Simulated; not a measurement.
## Structural relaxation of twisted 1T-MgBr2 bilayer, 87.80° (78 atoms)

Wanted: the relaxed structure of twisted 1T-MgBr2 bilayer, 87.80° (78 atoms) and its electronic structure.

Main program and level: unnamed code; Kohn-Sham DFT, PBE+D4, PAW (set soft_2), plane waves.

## (1) Set-up

The cell holds 78 atoms: 26 Mg and 52 Br. Its edges and angles: a = 13.773 Å, b = 13.773 Å, c = 21.120 Å, α = 90.0°, β = 90.0°, γ = 120.0°. It derives from MgBr2 (1T-MgBr2). 1T-MgBr2 (a = 3.82 Å) under 1T-MgBr2 (a = 3.82 Å), bilayer, commensurate cell of 13 unit cells a layer, twist 87.80 deg; facing planes 3.12 Å apart; 12 Å of vacuum; layers as built, displaced by a Gaussian of 0.01 Å. Regions: layer 1, 39 atoms (13 Mg and 26 Br); layer 2, 39 atoms (13 Mg and 26 Br). Vacuum lies along c.

What the set-up can't give: Only the Γ point is sampled, in a cell whose shortest periodic width is 12 Å.

## (2) Single point at the start

A single point comes first, to see the forces before anything moves.

Contents of input.yaml:

```yaml
crystal:
  lattice:
    - [13.7732, 0.0, 0.0]
    - [-6.8866, 11.92794, 0.0]
    - [0.0, 0.0, 21.12]
  atoms:
    - { symbol: Mg, position: [0.999, 0.99877, 0.35479] }
    - { symbol: Br, position: [0.12816, 0.18045, 0.42566] }
    - { symbol: Br, position: [0.18103, 0.05229, 0.2841] }
    - { symbol: Mg, position: [0.07885, 0.30909, 0.35488] }
    - { symbol: Br, position: [0.20387, 0.48633, 0.42669] }
    - { symbol: Br, position: [0.25688, 0.35772, 0.28342] }
    - { symbol: Mg, position: [0.15255, 0.61528, 0.35441] }
    - { symbol: Br, position: [0.2826, 0.79528, 0.42649] }
    - { symbol: Br, position: [0.3334, 0.66643, 0.284] }
    - { symbol: Mg, position: [0.2313, 0.92281, 0.35587] }
    - { symbol: Br, position: [0.35889, 0.10146, 0.42661] }
    - { symbol: Br, position: [0.40898, 0.97241, 0.28403] }
    - { symbol: Mg, position: [0.308, 0.23199, 0.35493] }
    - { symbol: Br, position: [0.43617, 0.41125, 0.42543] }
    - { symbol: Br, position: [0.48659, 0.28097, 0.28424] }
    - { symbol: Mg, position: [0.38443, 0.53774, 0.35593] }
    - { symbol: Br, position: [0.51269, 0.717, 0.42627] }
    - { symbol: Br, position: [0.56446, 0.58909, 0.28491] }
    - { symbol: Mg, position: [0.46045, 0.84548, 0.35442] }
    - { symbol: Br, position: [0.59162, 0.02758, 0.42639] }
    - { symbol: Br, position: [0.64263, 0.8988, 0.28439] }
    - { symbol: Mg, position: [0.53997, 0.15563, 0.35475] }
    - { symbol: Br, position: [0.66702, 0.33494, 0.42594] }
    - { symbol: Br, position: [0.71829, 0.20588, 0.28432] }
    - { symbol: Mg, position: [0.61517, 0.4609, 0.35477] }
    - { symbol: Br, position: [0.74336, 0.64148, 0.42671] }
    - { symbol: Br, position: [0.79551, 0.51193, 0.28383] }
    - { symbol: Mg, position: [0.69264, 0.76994, 0.35504] }
    - { symbol: Br, position: [0.82003, 0.94943, 0.42604] }
    - { symbol: Br, position: [0.87134, 0.82102, 0.28549] }
    - { symbol: Mg, position: [0.76911, 0.07741, 0.35503] }
    - { symbol: Br, position: [0.89712, 0.25654, 0.42653] }
    - { symbol: Br, position: [0.94857, 0.12871, 0.28357] }
    - { symbol: Mg, position: [0.84523, 0.38444, 0.35471] }
    - { symbol: Br, position: [0.97431, 0.56419, 0.42568] }
    - { symbol: Br, position: [0.02528, 0.43539, 0.28466] }
    - { symbol: Mg, position: [0.9221, 0.69259, 0.35427] }
    - { symbol: Br, position: [0.05068, 0.87082, 0.42593] }
    - { symbol: Br, position: [0.10094, 0.74267, 0.28361] }
    - { symbol: Mg, position: [0.49258, 0.26531, 0.64469] }
    - { symbol: Br, position: [0.67183, 0.3943, 0.71638] }
    - { symbol: Br, position: [0.61989, 0.21408, 0.57377] }
    - { symbol: Mg, position: [0.57033, 0.03475, 0.64465] }
    - { symbol: Br, position: [0.74776, 0.16163, 0.7163] }
    - { symbol: Br, position: [0.69607, 0.98459, 0.57389] }
    - { symbol: Mg, position: [0.7994, 0.34183, 0.64539] }
    - { symbol: Br, position: [0.97923, 0.47084, 0.71568] }
    - { symbol: Br, position: [0.92843, 0.29043, 0.57409] }
    - { symbol: Mg, position: [0.41441, 0.49663, 0.64569] }
    - { symbol: Br, position: [0.59476, 0.62569, 0.7155] }
    - { symbol: Br, position: [0.54317, 0.44479, 0.57369] }
    - { symbol: Mg, position: [0.64592, 0.80283, 0.64424] }
    - { symbol: Br, position: [0.82561, 0.93268, 0.716] }
    - { symbol: Br, position: [0.77328, 0.75104, 0.57451] }
    - { symbol: Mg, position: [0.87714, 0.11155, 0.64364] }
    - { symbol: Br, position: [0.05547, 0.24005, 0.71583] }
    - { symbol: Br, position: [0.00464, 0.05999, 0.57426] }
    - { symbol: Mg, position: [0.10678, 0.41775, 0.64521] }
    - { symbol: Br, position: [0.28636, 0.54626, 0.7159] }
    - { symbol: Br, position: [0.23582, 0.36751, 0.5736] }
    - { symbol: Mg, position: [0.72333, 0.57346, 0.64443] }
    - { symbol: Br, position: [0.90214, 0.70042, 0.71575] }
    - { symbol: Br, position: [0.85153, 0.52198, 0.57394] }
    - { symbol: Mg, position: [0.95396, 0.88118, 0.64522] }
    - { symbol: Br, position: [0.13334, 0.00722, 0.71598] }
    - { symbol: Br, position: [0.08157, 0.82929, 0.57364] }
    - { symbol: Mg, position: [0.18422, 0.18785, 0.64533] }
    - { symbol: Br, position: [0.36209, 0.3155, 0.71591] }
    - { symbol: Br, position: [0.312, 0.13691, 0.57395] }
    - { symbol: Mg, position: [0.02957, 0.64889, 0.6456] }
    - { symbol: Br, position: [0.20986, 0.77723, 0.71604] }
    - { symbol: Br, position: [0.15878, 0.59904, 0.57425] }
    - { symbol: Mg, position: [0.25992, 0.95573, 0.64496] }
    - { symbol: Br, position: [0.44227, 0.08658, 0.71632] }
    - { symbol: Br, position: [0.38943, 0.90643, 0.57294] }
    - { symbol: Mg, position: [0.33721, 0.72593, 0.64487] }
    - { symbol: Br, position: [0.5176, 0.85505, 0.7154] }
    - { symbol: Br, position: [0.46666, 0.67664, 0.57376] }
kpoints:
  mp_grid: { grid: [1, 1, 1] }
hamiltonian:
  xc: pbe
  dispersion: d4
scf:
  occupations: { method: fixed }
output:
  forces: true
  populations: true
  dos:
    method: { smearing: { sigma: 0.1 } }
    de: 0.1
    projected:
      site_lists:
        Br: [Br]
        Mg: [Mg]
        layer_1: [0, 1, 2, 3, 4, 5, 6, 7, 8, 9, 10, 11, 12, 13, 14, 15, 16, 17, 18, 19, 20, 21, 22, 23, 24, 25, 26, 27, 28, 29, 30, 31, 32, 33, 34, 35, 36, 37, 38]
        layer_2: [39, 40, 41, 42, 43, 44, 45, 46, 47, 48, 49, 50, 51, 52, 53, 54, 55, 56, 57, 58, 59, 60, 61, 62, 63, 64, 65, 66, 67, 68, 69, 70, 71, 72, 73, 74, 75, 76, 77]
  eigenvalues: true
```

Run with:

```bash
$ dft run input.yaml --threads 4 --pin off --max-ram 8192MiB --backend cpu --events-out ev --progress --plain --runs-dir out
```

Numbers of over 12 decimals in the logs are rounded to 6 here.

Log:

```text
Engine: dft, aarch64-unknown-linux-gnu
Pseudopotentials: kind: paw
Pseudopotential: Mg, paw, valence charge 10, recommended cutoff 420 eV (normal), Mg.paw
Pseudopotential: Br, paw, valence charge 7, recommended cutoff 420 eV (normal), Br.paw
[... 5 lines on functional and potentials left out ...]
Crystal: 78 atoms, lattice volume = 3469.718 Å³
Basis set: ecut = 420 eV, 67691 PW (Γ), exchange–correlation on 192×192×288 points (8 copies of the dense FFT grid, shifted against one another)
Bands: 390, of which v1, the nominal top of the filled ones, is band 312 counted from 1 (311 counted from 0)
Symmetry: 1 space group operations
Space group: P1 (ITA 1), of the structure as read, at distance tolerance 1.5e-4 Å
k-points: 1
[... 5 lines on functional and potentials left out ...]
Initial density: superposition of atomic densities (neutral atoms: chi_scale 0, normalization atom), corrected by the library's trained network
Initial wavefunctions: pseudopotential atomic-orbital guess
Functional: x = pbe(κ = 0.804, μ = 0.219515), c = pbe(β = 0.066725)
SCF iter   1: F=—  HF=-194876.079374 eV  |F-HF|=—  |Δ(HF+E_count)|=         —  Δρ=5.54e-4  dr2=1.05e-2  ethr=1.77e-3  ⟨swp⟩=5.0  Hψ=1530  notcnv=0  defer=76
preconditioner: auto → Resta (q_TF=auto, 2.050 Å⁻¹)  ε∞=2.2  [insulator: Δε(μ)=4.557 eV  Ē_g=11.563 eV  n_scr=522 (ndim 8)  ℏωp=12.9 eV  f_vac=0.418  ε∞_Penn≈2.2  vacuum switching on, ρ_ref=9.7e-3 e/Å³]
SCF iter   2: F=—  HF=-194876.067189 eV  |F-HF|=—  |Δ(HF+E_count)|=   1.22e-2  Δρ=2.56e-4  dr2=1.80e-3  ethr=1.68e-6  ⟨swp⟩=3.0  Hψ=921  notcnv=0  defer=76
SCF iter   3: F=—  HF=-194876.069067 eV  |F-HF|=—  |Δ(HF+E_count)|=   1.88e-3  Δρ=6.06e-5  dr2=1.22e-4  ethr=2.88e-7  ⟨swp⟩=2.0  Hψ=524  notcnv=0  defer=76
SCF iter   4: F=—  HF=-194876.069211 eV  |F-HF|=—  |Δ(HF+E_count)|=   1.44e-4  Δρ=1.57e-5  dr2=1.24e-5  ethr=1.96e-8  ⟨swp⟩=2.0  Hψ=525  notcnv=0  defer=76
SCF iter   5: F=—  HF=-194876.070259 eV  |F-HF|=—  |Δ(HF+E_count)|=   1.05e-3  Δρ=4.34e-6  dr2=9.27e-7  ethr=1.98e-9  ⟨swp⟩=2.0  Hψ=473  notcnv=0  defer=76
SCF iter   6: F=—  HF=-194876.070259 eV  |F-HF|=—  |Δ(HF+E_count)|=   9.37e-7  Δρ=1.39e-6  dr2=1.48e-7  ethr=1.60e-11  ⟨swp⟩=26.0  Hψ=3235  notcnv=0
SCF iter   7: F=-194876.070260 eV  HF=-194876.070260 eV  |F-HF|=3.61e-9  |Δ(HF+E_count)|=   5.56e-8  Δρ=3.27e-7  dr2=3.66e-9  ethr=1.60e-11  ⟨swp⟩=7.0  Hψ=1198  notcnv=0
SCF 1 converged in 7 iterations: F = -194876.070260 eV  dr2 = 3.66e-9
  greatest PAW one-centre occupation: 1.000 electrons in one spin orbital (limit 2), on the Mg atom at site 33 (counted from 0), in its partial waves of l = 0
SCF converged after 7 iterations
Free energy (F): -194876.070260 eV
Harris-Foulkes:  -194876.070260 eV  (|F-HF|=3.61e-9)
Internal energy: -194876.070260 eV  (E = F + TS)
E sigma→0 (E₀):  -194876.070260 eV
Fermi energy:    -1.247019 eV
--- Per-component energies (eV) ---
  E_band       = -12934.654168
  E_kinetic    = 8962.463305
  E_local      = -218072.255668  (includes V_loc(G=0)·N_el)
  E_nonlocal   = 6142.111433
  E_hartree    = 98892.875464
  E_xc         = -14537.618621
  E_vxc        = -6396.941713  (∫ρ·V_xc dr)
  E_paw        = -124440.322475  (= ΣΔE_a)
  E_vpaw       = -1355.776250  (= ΣTr[D̂ρ^β])
  E_aug_tail   = -0.000177  (compensation charges beyond the density's cutoff)
  E_ewald      = 48192.951162
  E_disp       = -16.274684  (pairwise vdW)
  E_smearing   = -0.000000  (= −TS)
  E_closure    = -0.000000  (closes the sum)
  Σ components = -194876.070260   (vs F -194876.070260, Δ=0.00e0)
--- Forces (eV/Å), atoms counted from 1 ---
  atom   1  Mg     0.04628863     0.14250971     0.03641179
  atom   2  Br     0.06624646    -0.01960005    -0.02629640
  atom   3  Br    -0.03854817    -0.06549525    -0.05537326
  atom   4  Mg    -0.08528396    -0.09283581     0.00084244
  atom   5  Br     0.02995564     0.07828027    -0.09788378
  atom   6  Br    -0.04888302     0.10332588    -0.09721469
  atom   7  Mg     0.04918408     0.02730508     0.06496014
  atom   8  Br    -0.06010561    -0.16047735    -0.14190923
  atom   9  Br    -0.00000031    -0.05296753    -0.07366435
  atom  10  Mg    -0.04390572     0.01149254    -0.06235456
  atom  11  Br     0.14690807     0.02090739    -0.36241742
  atom  12  Br     0.03188395     0.08203697    -0.09265482
  atom  13  Mg     0.01941335    -0.10808820     0.04790158
  atom  14  Br    -0.08547637    -0.11283836    -0.04454081
[...]
atom  77  Br     0.00241044    -0.02459403     0.09803496
  atom  78  Br    -0.09142682    -0.18329487     0.47666527
  max |Σ_I F_I| component: 1.80e-5 eV/Å
--- Band table (eV) ---
  k-point 0: bands = ["-75.6150", "-75.6147", "-75.6117", "-75.6083", [... 374 levels ...], "6.5324", "6.5360", "6.5438", "6.5531", "6.5556", "6.5711", "6.5980", "6.6088", "6.6153", "6.6295", "6.6802", "6.6894"]
--- Löwdin populations: 78 sites ---
  site symbol       q [e]
     0     Mg      8.5907
     1     Br      7.6120
     2     Br      7.6152
[...]
77     Br      7.6078
  spilling = 0.007736 (of n_electrons = 624.000000)
```

Run time: 44 s. Hardware: 4 threads of Arm Neoverse V2, shared host; peak memory 3.8 GiB.

In the SCF lines HF is the Harris–Foulkes energy and dr2 the Hartree energy of the density residual, in eV; the loop may stop once dr2 is under the threshold and the program's other checks hold. Hψ counts applications of the Hamiltonian.

The run gave:

```yaml
free_energy: -194876.0703 eV
free_energy_per_atom: -2498.4112 eV/atom
scf_cycles: 7
r_m_s_force_component: 0.1161 eV/Å
longest_force: 0.6224 eV/Å
fermi_energy: -1.247 eV
spacing_of_highest_filled_and_lowest_empty_level: 4.571 eV
spilling_of_the_projection: 0.007736
```

The r.m.s. force component of 0.12 eV/Å sets the starting point.

Length of the force by element:

```
element  coordination  atoms  mean length of the force (eV/Å)  spread   least   most
     Br           all     52                            0.189   0.136  0.0486  0.622
     Mg           all     26                            0.104  0.0371  0.0202  0.168
```

## (3) Relaxation

With the cell held, the atoms are moved downhill towards a nearby minimum.

input.yaml, the sections that differ from step 2:

```yaml
output:
  forces: true
relax:
  f_tol: 0.05
  max_steps: 200
# crystal, kpoints, hamiltonian, scf: as in step 2
```

Log:

```text
[...]
Crystal: 78 atoms, lattice volume = 3469.718 Å³
Basis set: ecut = 420 eV, 67691 PW (Γ), exchange–correlation on 192×192×288 points (8 copies of the dense FFT grid, shifted against one another)
Bands: 390, of which v1, the nominal top of the filled ones, is band 312 counted from 1 (311 counted from 0)
Symmetry: 1 space group operations
[...]
k-points: 1
[...]
SCF iter   1: F=—  HF=-194876.070203 eV  |F-HF|=—  |Δ(HF+E_count)|=         —  Δρ=5.52e-4  dr2=1.05e-2  ethr=1.77e-3  ⟨swp⟩=5.0  Hψ=1426  notcnv=0  defer=76
[...]
SCF iter   6: F=-194876.070259 eV  HF=-194876.070260 eV  |F-HF|=4.17e-8  |Δ(HF+E_count)|=   9.04e-7  Δρ=8.47e-7  dr2=7.52e-8  ethr=6.83e-11  ⟨swp⟩=1.0  Hψ=919  notcnv=0
SCF 1 converged in 6 iterations: F = -194876.070259 eV  dr2 = 7.52e-8
[...]
relax step   1: F+E_penalty+E_count = -194876.07025946 eV  Δ(F+E_penalty+E_count) = +0.000e0 eV  max|allowed force component| = 6.152e-1 eV/Å  Δτ_max = 0.0000 Å  (6 SCF iters, dr2 threshold 6.25e-5 eV, accepted)
[...]
relax step   2: F+E_penalty+E_count = -194876.48203620 eV  Δ(F+E_penalty+E_count) = -4.118e-1 eV  max|allowed force component| = 4.196e-1 eV/Å  Δτ_max = 0.1944 Å  (5 SCF iters, dr2 threshold 2.37e-5 eV, accepted)
[...]
relax step   3: F+E_penalty+E_count = -194876.83636505 eV  Δ(F+E_penalty+E_count) = -3.543e-1 eV  max|allowed force component| = 5.293e-2 eV/Å  Δτ_max = 0.1427 Å  (6 SCF iters, dr2 threshold 1.10e-5 eV, accepted)
[...]
relax step   4: F+E_penalty+E_count = -194876.86160306 eV  Δ(F+E_penalty+E_count) = -2.524e-2 eV  max|allowed force component| = 2.014e-2 eV/Å  Δτ_max = 0.0604 Å  (6 SCF iters, accepted)
SCF converged after 6 iterations
Free energy (F): -194876.861603 eV
[...]
Internal energy: -194876.861603 eV  (E = F + TS)
E sigma→0 (E₀):  -194876.861603 eV
Fermi energy:    -1.420722 eV
[...]
--- Forces (eV/Å), atoms counted from 1 ---
  atom   1  Mg     0.00149581     0.00031384    -0.00718363
  atom   2  Br     0.00116521    -0.00095839     0.01136596
  atom   3  Br     0.00104843    -0.00129734    -0.00562979
  atom   4  Mg    -0.00295541    -0.00158563    -0.01516353
  atom   5  Br    -0.00188795     0.00360628     0.01575653
  atom   6  Br     0.00111070     0.00167528    -0.00151024
  atom   7  Mg     0.00494659    -0.00006432    -0.00491711
  atom   8  Br    -0.00219410    -0.00383157     0.01239939
  atom   9  Br     0.00146898    -0.00195257    -0.00543398
  atom  10  Mg    -0.00081620    -0.00218589    -0.01886976
  atom  11  Br     0.00071591     0.00238516     0.00991150
  atom  12  Br    -0.00258296     0.00154994    -0.00308207
  atom  13  Mg     0.00284757     0.00051377    -0.00822180
  atom  14  Br    -0.00075221    -0.00160158     0.00941924
[...]
atom  77  Br     0.00079559    -0.00275396     0.00518998
  atom  78  Br     0.00013373    -0.00104590    -0.01210218
  max |Σ_I F_I| component: 4.34e-5 eV/Å
--- Relaxed structure (4 steps of the walk, 4 accepted, 0 SCFs on fresh bases) ---
  F+E_penalty+E_count = -194876.86160306 eV   max|allowed force component| = 2.014e-2 eV/Å
  atoms:
    - { symbol: Mg, position: [0.999856, 1.000402, 0.343919] }
    - { symbol: Br, position: [0.128559, 0.179843, 0.415935] }
    - { symbol: Br, position: [0.179524, 0.051528, 0.272154] }
    - { symbol: Mg, position: [0.077294, 0.307827, 0.343948] }
[...]
- { symbol: Br, position: [0.465573, 0.674727, 0.585356] }
```

Run time: 76 s. Hardware: 4 threads; peak memory 3.5 GiB.

The steps of the relaxation:

```
step  energy less that of the first step (eV)  largest force component (eV/Å)
   1                                   0.0000                          0.6152
   2                                  -0.4118                          0.4196
   3                                  -0.7661                          0.0529
   4                                  -0.7913                          0.0201
```

The atoms that moved most (Å):

```
atom      dx      dy      dz  length
Br30   0.008  -0.007  -0.282   0.282
Br18  -0.009   0.005  -0.269   0.269
Br36   0.003   0.008  -0.264   0.264
Br50   0.010  -0.018   0.261   0.262
Br21  -0.013  -0.013  -0.260   0.261
Br77  -0.001   0.001   0.261   0.261
Mg55  -0.005  -0.007   0.260   0.260
Br47   0.001  -0.002   0.259   0.259
```

The relaxation changed the energy by -10.1 meV/atom, and atoms moved by 0.24 Å r.m.s., 0.28 Å at most.

## (4) Distances and neighbours after relaxation

Bonds before and after, by the cutoffs listed below:

```
 pair  bonds before  bonds after  mean before (Å)  mean after (Å)  spread before (Å)  spread after (Å)
Br-Mg           156          156            2.667           2.675              0.015             0.004
```

Normalised to the volume that the atoms fill. g(r), total and by pair (bins of 0.1 Å):

```
r (Å)  total  Br-Br  Br-Mg  Mg-Mg
 2.55   0.00   0.00   0.00   0.00
 2.65  10.90   0.00  24.50   0.00
 2.75   0.00   0.00   0.00   0.00
 2.85   0.00   0.00   0.00   0.00
 2.95   0.00   0.00   0.00   0.00
 3.05   0.00   0.00   0.00   0.00
 3.15   0.00   0.00   0.00   0.00
 3.25   0.00   0.00   0.00   0.00
 3.35   0.00   0.00   0.00   0.00
 3.45   0.00   0.00   0.00   0.00
 3.55   0.00   0.00   0.00   0.00
 3.65   0.07   0.17   0.00   0.00
 3.75   2.85   6.41   0.00   0.00
 3.85   8.16  12.40   0.00  24.00
 3.95   0.03   0.07   0.00   0.00
 4.05   0.12   0.28   0.00   0.00
 4.15   0.03   0.06   0.00   0.00
 4.25   0.14   0.31   0.00   0.00
 4.35   0.08   0.18   0.00   0.00
 4.45   0.05   0.11   0.00   0.00
 4.55   0.05   0.11   0.00   0.00
 4.65   3.64   0.16   8.04   0.00
 4.75   0.04   0.10   0.00   0.00
 4.85   0.09   0.19   0.00   0.00
 4.95   0.10   0.23   0.00   0.00
 5.05   0.08   0.09   0.09   0.00
 5.15   0.19   0.17   0.25   0.00
 5.25   0.14   0.04   0.28   0.00
 5.35   1.50   3.18   0.20   0.00
 5.45   0.24   0.15   0.38   0.00
 5.55   0.20   0.26   0.18   0.00
 5.65   0.16   0.07   0.28   0.00
 5.75   0.15   0.14   0.20   0.00
 5.85   0.20   0.16   0.29   0.00
 5.95   0.15   0.06   0.29   0.00
 6.05   4.38   0.03   9.82   0.00
 6.15   0.23   0.21   0.30   0.00
 6.25   0.18   0.17   0.23   0.00
 6.35   0.16   0.14   0.22   0.00
 6.45   0.14   0.00   0.32   0.00
 6.55   1.97   4.27   0.16   0.00
 6.65   2.91   4.30   0.15   8.40
 6.75   0.28   0.30   0.22   0.49
 6.85   0.32   0.33   0.26   0.48
```

Bonds by pair of elements; cutoffs follow the first minimum of g(r), held within bounds set by covalent radii, and pairs that aren't listed don't count as bonded:

```
pair A-B  cutoff (Å)  bonds  mean length (Å)  spread (Å)  shortest (Å)  B about A  A about B
   Br-Mg        3.08    156             2.67       0.004          2.66          3          6
```

How many atoms have how many bonded neighbours:

```
element  mean   3   6
     Br     3  52   0
     Mg     6   0  26
```

Bond angles, per cent of each kind in bins of 5°:

```
angle (°)  Br-Mg-Br  Mg-Br-Mg
    85–90      40.0       0.0
    90–95      40.0     100.0
   95–100       0.0       0.0
  100–105       0.0       0.0
  105–110       0.0       0.0
  110–115       0.0       0.0
  115–120       0.0       0.0
  120–125       0.0       0.0
  125–130       0.0       0.0
  130–135       0.0       0.0
  135–140       0.0       0.0
  140–145       0.0       0.0
  145–150       0.0       0.0
  150–155       0.0       0.0
  155–160       0.0       0.0
  160–165       0.0       0.0
  165–170       0.0       0.0
  170–175       0.0       0.0
  175–180      20.0       0.0
```

Bond angles (no mean is given where the spread exceeds 20°):

```
   angle  count  mean (°)  spread (°)
Br-Mg-Br    390         -           -
Mg-Br-Mg    156      91.1         0.2
```

First main peaks of g(r), for some of the pairs, lie near 3.80 Å (Br-Br), 2.68 Å (Br-Mg) and 3.83 Å (Mg-Mg). By these cutoffs all Br atoms have 3 and all Mg atoms have 6 bonded neighbours.

[end of part 1 of 2]

[Logs are printed without paths, hosts, clocks, repeated set-up lines and the standing remarks that a program may print on its own settings, such as how far it seeks lower states.]

[Hosts, paths, dates, database ids (printed as entryN), source tags and the programs' standing remarks are cut or masked in the printed files.]
